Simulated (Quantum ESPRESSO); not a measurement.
# BN (3C polytype, cell built by hand): band edges, effective masses and transport, part 3 of 5

How do electrons and holes move in BN (3C polytype, cell built by hand)? Find the band edges, their curvature and the transport coefficients against doping.

Quantum ESPRESSO 7.5; DFT PBEsol, scalar-relativistic, plane waves, GBRV ultrasoft pseudopotentials.

So far, gap on the ground-state mesh (eV): step 2 (a first look on a coarse mesh) 4.29; step 3 (relaxation) 4.29. The relaxed cell has a = 3.607 Å (conventional setting).

### 4. Ground state

The self-consistent density of the unstrained cell, on which its band runs build.

scf.in

```
 &control
    calculation='scf',
    prefix='x',
    outdir='./tmp',
    pseudo_dir='./pseudo',
    tprnfor=.true.,
    tstress=.true.,
 /
 &system
    ibrav=0,
    nat=2,
    ntyp=2,
    ecutwfc=45.0,
    ecutrho=270.0,
    occupations='fixed',
    nbnd=6,
 /
 &electrons
    conv_thr=1.0d-12,
    mixing_beta=0.7,
    electron_maxstep=100,
 /
ATOMIC_SPECIES
 B      10.8100  B.upf
 N      14.0070  N.upf
CELL_PARAMETERS angstrom
     0.000000000    1.803708681    1.803708681
     1.803708681    0.000000000    1.803708681
     1.803708681    1.803708681    0.000000000
ATOMIC_POSITIONS crystal
 B      0.000000000   0.000000000   0.000000000
 N      0.750000000   0.750000000   0.750000000
K_POINTS automatic
 10 10 10 0 0 0
```

Launch:

```bash
$ OMP_NUM_THREADS=1 mpirun -n 4 pw.x -nk 4 -in scf.in > scf.out
```

Log:

```text
[banner, memory and clock lines left out]
Program PWSCF v.7.5

     Message from routine setup:
     using ibrav=0 with symmetry is DISCOURAGED, use correct ibrav instead

     G-vector sticks info

     bravais-lattice index     =            0
     lattice parameter (alat)  =       4.8204  a.u.
     unit-cell volume          =      79.2001 (a.u.)^3
     number of atoms/cell      =            2
     number of atomic types    =            2
     number of electrons       =         8.00
     number of Kohn-Sham states=            6
     kinetic-energy cutoff     =      45.0000  Ry
     charge density cutoff     =     270.0000  Ry
     scf convergence threshold =      1.0E-12
     mixing beta               =       0.7000
     number of iterations used =            8  plain     mixing
     Exchange-correlation= SLA  PW   PSX  PSC
                           (   1   4  10   8   0   0   0)

     celldm(1)=   4.820369  celldm(2)=   0.000000  celldm(3)=   0.000000
     celldm(4)=   0.000000  celldm(5)=   0.000000  celldm(6)=   0.000000

     crystal axes: (cart. coord. in units of alat)
               a(1) = (   0.000000   0.707107   0.707107 )
               a(2) = (   0.707107   0.000000   0.707107 )
               a(3) = (   0.707107   0.707107   0.000000 )

     reciprocal axes: (cart. coord. in units 2 pi/alat)
               b(1) = ( -0.707107  0.707107  0.707107 )
               b(2) = (  0.707107 -0.707107  0.707107 )
               b(3) = (  0.707107  0.707107 -0.707107 )

     PseudoPot. # 1 for B  read from file:
     ./pseudo/B.upf
     Pseudo is Ultrasoft + core correction, Zval =  3.0
     Using radial grid of  781 points,  4 beta functions with:
                l(1) =   0
                l(2) =   0
                l(3) =   1
                l(4) =   1
     Q(r) pseudized with  8 coefficients,  rinner =    1.100   1.100   1.100

     PseudoPot. # 2 for N  read from file:
     ./pseudo/N.upf
     Pseudo is Ultrasoft + core correction, Zval =  5.0
     Using radial grid of  729 points,  4 beta functions with:
                l(1) =   0
                l(2) =   0
                l(3) =   1
                l(4) =   1
     Q(r) pseudized with  8 coefficients,  rinner =    0.900   0.900   0.900

     atomic species   valence    mass     pseudopotential
     B                 3.00    10.81000     B ( 1.00)
     N                 5.00    14.00700     N ( 1.00)

     24 Sym. Ops. (no inversion) found

   Cartesian axes

     site n.     atom                  positions (alat units)
         1        B      tau(   1) = (   0.0000000   0.0000000   0.0000000  )
         2        N      tau(   2) = (   1.0606602   1.0606602   1.0606602  )

     number of k points=    47
                       cart. coord. in units 2pi/alat
        k(    1) = (   0.0000000   0.0000000   0.0000000), wk =   0.0020000
        k(    2) = (   0.0707107   0.0707107  -0.0707107), wk =   0.0160000
        k(    3) = (   0.1414214   0.1414214  -0.1414214), wk =   0.0160000
        k(    4) = (   0.2121320   0.2121320  -0.2121320), wk =   0.0160000
        k(    5) = (   0.2828427   0.2828427  -0.2828427), wk =   0.0160000
        k(    6) = (  -0.3535534  -0.3535534   0.3535534), wk =   0.0080000
        k(    7) = (   0.1414214  -0.0000000   0.0000000), wk =   0.0120000
        k(    8) = (   0.2121320   0.0707107  -0.0707107), wk =   0.0480000
        k(    9) = (   0.2828427   0.1414214  -0.1414214), wk =   0.0480000
        k(   10) = (   0.3535534   0.2121320  -0.2121320), wk =   0.0480000
        k(   11) = (  -0.2828427  -0.4242641   0.4242641), wk =   0.0480000
        k(   12) = (  -0.2121320  -0.3535534   0.3535534), wk =   0.0480000
        k(   13) = (  -0.1414214  -0.2828427   0.2828427), wk =   0.0480000
        k(   14) = (  -0.0707107  -0.2121320   0.2121320), wk =   0.0480000
        k(   15) = (   0.0000000  -0.1414214   0.1414214), wk =   0.0240000
        k(   16) = (   0.2828427  -0.0000000   0.0000000), wk =   0.0120000
[...]
k(   40) = (   0.0000000  -0.2828427   0.4242641), wk =   0.0480000
        k(   41) = (  -0.1414214  -0.5656854   0.7071068), wk =   0.0480000
        k(   42) = (  -0.0707107  -0.4949747   0.6363961), wk =   0.0960000
        k(   43) = (  -0.0000000  -0.4242641   0.5656854), wk =   0.0480000
        k(   44) = (  -0.7071068   0.1414214   0.0000000), wk =   0.0240000
        k(   45) = (  -0.1414214  -0.4242641   0.7071068), wk =   0.0480000
        k(   46) = (  -0.0707107  -0.3535534   0.6363961), wk =   0.0480000
        k(   47) = (  -0.7071068   0.2828427   0.0000000), wk =   0.0240000

     Dense  grid:     5961 G-vectors     FFT dimensions: (  25,  25,  25)

     Smooth grid:     3215 G-vectors     FFT dimensions: (  24,  24,  24)

     Initial potential from superposition of free atoms

     starting charge       7.9997, renormalised to       8.0000
     Starting wfcs are    8 randomized atomic wfcs

     per-process dynamical memory:     9.7 Mb

     Self-consistent Calculation

     iteration #  1     ecut=    45.00 Ry     beta= 0.70
     Davidson diagonalization with overlap
     ethr =  1.00E-02,  avg # of iterations =  2.6

     total energy              =     -26.58427152 Ry
     estimated scf accuracy    <       0.21273344 Ry

     iteration #  2     ecut=    45.00 Ry     beta= 0.70
     Davidson diagonalization with overlap
     ethr =  2.66E-03,  avg # of iterations =  2.1

     total energy              =     -26.63621273 Ry
     estimated scf accuracy    <       0.06924844 Ry

     iteration #  3     ecut=    45.00 Ry     beta= 0.70
     Davidson diagonalization with overlap
     ethr =  8.66E-04,  avg # of iterations =  2.1

     total energy              =     -26.64771082 Ry
     estimated scf accuracy    <       0.00085561 Ry

     iteration #  4     ecut=    45.00 Ry     beta= 0.70
     Davidson diagonalization with overlap
     ethr =  1.07E-05,  avg # of iterations =  5.1

     total energy              =     -26.64798008 Ry
     estimated scf accuracy    <       0.00038796 Ry

     iteration #  5     ecut=    45.00 Ry     beta= 0.70
     Davidson diagonalization with overlap
     ethr =  4.85E-06,  avg # of iterations =  2.5

     total energy              =     -26.64809333 Ry
     estimated scf accuracy    <       0.00014450 Ry

     iteration #  6     ecut=    45.00 Ry     beta= 0.70
     Davidson diagonalization with overlap
     ethr =  1.81E-06,  avg # of iterations =  1.9

     total energy              =     -26.64811642 Ry
     estimated scf accuracy    <       0.00000041 Ry

     iteration #  7     ecut=    45.00 Ry     beta= 0.70
     Davidson diagonalization with overlap
     ethr =  5.16E-09,  avg # of iterations =  4.0

     total energy              =     -26.64811736 Ry
     estimated scf accuracy    <       0.00000037 Ry

     iteration #  8     ecut=    45.00 Ry     beta= 0.70
     Davidson diagonalization with overlap
     ethr =  4.66E-09,  avg # of iterations =  1.0

     total energy              =     -26.64811736 Ry
     estimated scf accuracy    <       0.00000006 Ry

     iteration #  9     ecut=    45.00 Ry     beta= 0.70
     Davidson diagonalization with overlap
     ethr =  7.15E-10,  avg # of iterations =  2.0

     total energy              =     -26.64811737 Ry
     estimated scf accuracy    <          2.9E-09 Ry

     iteration # 10     ecut=    45.00 Ry     beta= 0.70
     Davidson diagonalization with overlap
     ethr =  3.58E-11,  avg # of iterations =  2.2

     total energy              =     -26.64811737 Ry
     estimated scf accuracy    <          8.4E-10 Ry

     iteration # 11     ecut=    45.00 Ry     beta= 0.70
     Davidson diagonalization with overlap
     ethr =  1.06E-11,  avg # of iterations =  1.9

     total energy              =     -26.64811737 Ry
     estimated scf accuracy    <          6.3E-11 Ry

     iteration # 12     ecut=    45.00 Ry     beta= 0.70
     Davidson diagonalization with overlap
     ethr =  7.90E-13,  avg # of iterations =  2.0

     total energy              =     -26.64811737 Ry
     estimated scf accuracy    <          9.3E-12 Ry

     iteration # 13     ecut=    45.00 Ry     beta= 0.70
     Davidson diagonalization with overlap
     ethr =  1.16E-13,  avg # of iterations =  2.2

     End of self-consistent calculation

          k = 0.0000 0.0000 0.0000 (   411 PWs)   bands (ev):

    -9.0892  11.2300  11.2300  11.2300  20.0297  20.0297

          k = 0.0707 0.0707-0.0707 (   402 PWs)   bands (ev):

    -8.8437   9.9457  10.9720  10.9720  20.3080  20.4189

          k = 0.1414 0.1414-0.1414 (   399 PWs)   bands (ev):

    -8.1203   7.2016  10.3937  10.3937  20.6998  21.2195

          k = 0.2121 0.2121-0.2121 (   401 PWs)   bands (ev):

    -6.9741   4.2114   9.8099   9.8099  21.0657  21.7781

          k = 0.2828 0.2828-0.2828 (   407 PWs)   bands (ev):

    -5.5997   1.6212   9.4086   9.4086  21.3282  21.9081

          k =-0.3536-0.3536 0.3536 (   410 PWs)   bands (ev):

    -4.7888   0.3902   9.2681   9.2681  21.4212  21.8947

          k = 0.1414-0.0000 0.0000 (   391 PWs)   bands (ev):

    -8.7621  10.3962  10.4564  10.4564  19.5485  21.0745

          k = 0.2121 0.0707-0.0707 (   400 PWs)   bands (ev):

    -8.1983   8.1434   9.7463  10.2828  19.6366  21.7826

          k = 0.2828 0.1414-0.1414 (   399 PWs)   bands (ev):

    -7.1904   5.2781   9.1580   9.7041  20.2229  22.2219

          k = 0.3536 0.2121-0.2121 (   407 PWs)   bands (ev):

    -5.8661   2.5642   8.8507   9.0428  20.6754  22.3916

          k =-0.2828-0.4243 0.4243 (   407 PWs)   bands (ev):

    -4.7319   0.7599   8.5301   8.8746  21.0001  22.3623

          k =-0.2121-0.3536 0.3536 (   401 PWs)   bands (ev):

    -5.0197   1.1840   8.2886   9.2123  21.4140  22.2127

          k =-0.1414-0.2828 0.2828 (   402 PWs)   bands (ev):

    -6.3270   3.4142   8.3799   9.7909  21.7239  21.9605

          k =-0.0707-0.2121 0.2121 (   392 PWs)   bands (ev):

    -7.5717   6.2167   8.8271  10.4626  21.2979  21.3038

          k = 0.0000-0.1414 0.1414 (   395 PWs)   bands (ev):

    -8.4388   8.7498   9.7256  10.9631  20.5717  20.6355

          k = 0.2828-0.0000 0.0000 (   407 PWs)   bands (ev):

    -7.8008   8.4297   8.9236   8.9236  18.5641  23.2246

          k = 0.3536 0.0707-0.0707 (   405 PWs)   bands (ev):

[...]
k = 0.4243 0.1414-0.1414 (   404 PWs)   bands (ev):

[...]
k =-0.2121-0.4950 0.4950 (   403 PWs)   bands (ev):

[...]
k =-0.1414-0.4243 0.4243 (   404 PWs)   bands (ev):

[...]
k =-0.0707-0.3536 0.3536 (   408 PWs)   bands (ev):

[...]
k = 0.0000-0.2828 0.2828 (   405 PWs)   bands (ev):

[...]
k = 0.4243 0.0000-0.0000 (   411 PWs)   bands (ev):

[...]
k = 0.4950 0.0707-0.0707 (   412 PWs)   bands (ev):

[...]
k =-0.1414-0.5657 0.5657 (   408 PWs)   bands (ev):

[...]
k =-0.0707-0.4950 0.4950 (   400 PWs)   bands (ev):

[...]
k =-0.0000-0.4243 0.4243 (   403 PWs)   bands (ev):

[...]
k = 0.5657-0.0000 0.0000 (   404 PWs)   bands (ev):

[...]
k =-0.0707-0.6364 0.6364 (   411 PWs)   bands (ev):

[...]
k = 0.0000-0.5657 0.5657 (   405 PWs)   bands (ev):

[...]
k =-0.7071 0.0000 0.0000 (   388 PWs)   bands (ev):

[...]
k = 0.2828 0.1414 0.0000 (   393 PWs)   bands (ev):

[...]
k = 0.3536 0.2121-0.0707 (   403 PWs)   bands (ev):

[...]
k =-0.2828-0.4243 0.5657 (   403 PWs)   bands (ev):

[...]
k =-0.2121-0.3536 0.4950 (   404 PWs)   bands (ev):

[...]
k = 0.4243 0.1414-0.0000 (   407 PWs)   bands (ev):

[...]
k =-0.2121-0.4950 0.6364 (   405 PWs)   bands (ev):

[...]
k =-0.1414-0.4243 0.5657 (   402 PWs)   bands (ev):

[...]
k =-0.0707-0.3536 0.4950 (   403 PWs)   bands (ev):

[...]
k = 0.0000-0.2828 0.4243 (   406 PWs)   bands (ev):

[...]
k =-0.1414-0.5657 0.7071 (   412 PWs)   bands (ev):

[...]
k =-0.0707-0.4950 0.6364 (   408 PWs)   bands (ev):

[...]
k =-0.0000-0.4243 0.5657 (   401 PWs)   bands (ev):

    -3.3765   2.9962   3.6117   6.7500  19.4251  24.6421

          k =-0.7071 0.1414 0.0000 (   410 PWs)   bands (ev):

    -3.2947   2.4941   5.6163   5.7069  16.9316  21.4695

          k =-0.1414-0.4243 0.7071 (   408 PWs)   bands (ev):

    -3.7989   3.0486   4.7708   6.2547  20.2055  23.4463

          k =-0.0707-0.3536 0.6364 (   400 PWs)   bands (ev):

    -3.3005   2.8635   4.3488   5.7281  20.6342  23.6741

          k =-0.7071 0.2828 0.0000 (   400 PWs)   bands (ev):

    -3.1066   3.2555   4.5421   4.7340  19.8716  24.1932

     highest occupied, lowest unoccupied level (ev):    11.2300   15.5214

!    total energy              =     -26.64811737 Ry
     estimated scf accuracy    <          3.6E-14 Ry

     The total energy is the sum of the following terms:
     one-electron contribution =       4.67669983 Ry
     hartree contribution      =       3.54750732 Ry
     xc contribution           =      -8.47617140 Ry
     ewald contribution        =     -26.39615312 Ry

     convergence has been achieved in  13 iterations

     Forces acting on atoms (cartesian axes, Ry/au):

     atom    1 type  1   force =     0.00000000    0.00000000    0.00000000
     atom    2 type  2   force =    -0.00000000   -0.00000000   -0.00000000

     Total force =     0.000000     Total SCF correction =     0.000000

     Computing stress (Cartesian axis) and pressure

          total   stress  (Ry/bohr**3)                   (kbar)     P=        0.01
   0.00000007   0.00000000   0.00000000            0.01        0.00        0.00
   0.00000000   0.00000007   0.00000000            0.00        0.01        0.00
   0.00000000   0.00000000   0.00000007            0.00        0.00        0.01

     XML data file, charge density, pseudopotentials, collected wavefunctions
```

Wall time 3.5 s (4 MPI ranks of Intel Xeon at 2.70GHz, shared host); peak memory 0.08 GiB; 12 s of CPU time.

At this level the gap is 4.29 eV on the k-mesh of the self-consistent run, which can miss the band edges.

[end of part 3 of 5]

[Launcher and loader lines and one remark on files are left out of these logs.]

[Logs are printed without paths, hosts, clocks, repeated set-up lines and the standing remarks that a program may print on its own settings, such as how far it seeks lower states.]

[Hosts, paths, dates, database ids (printed as entryN), source tags and the programs' standing remarks are cut or masked in the printed files.]
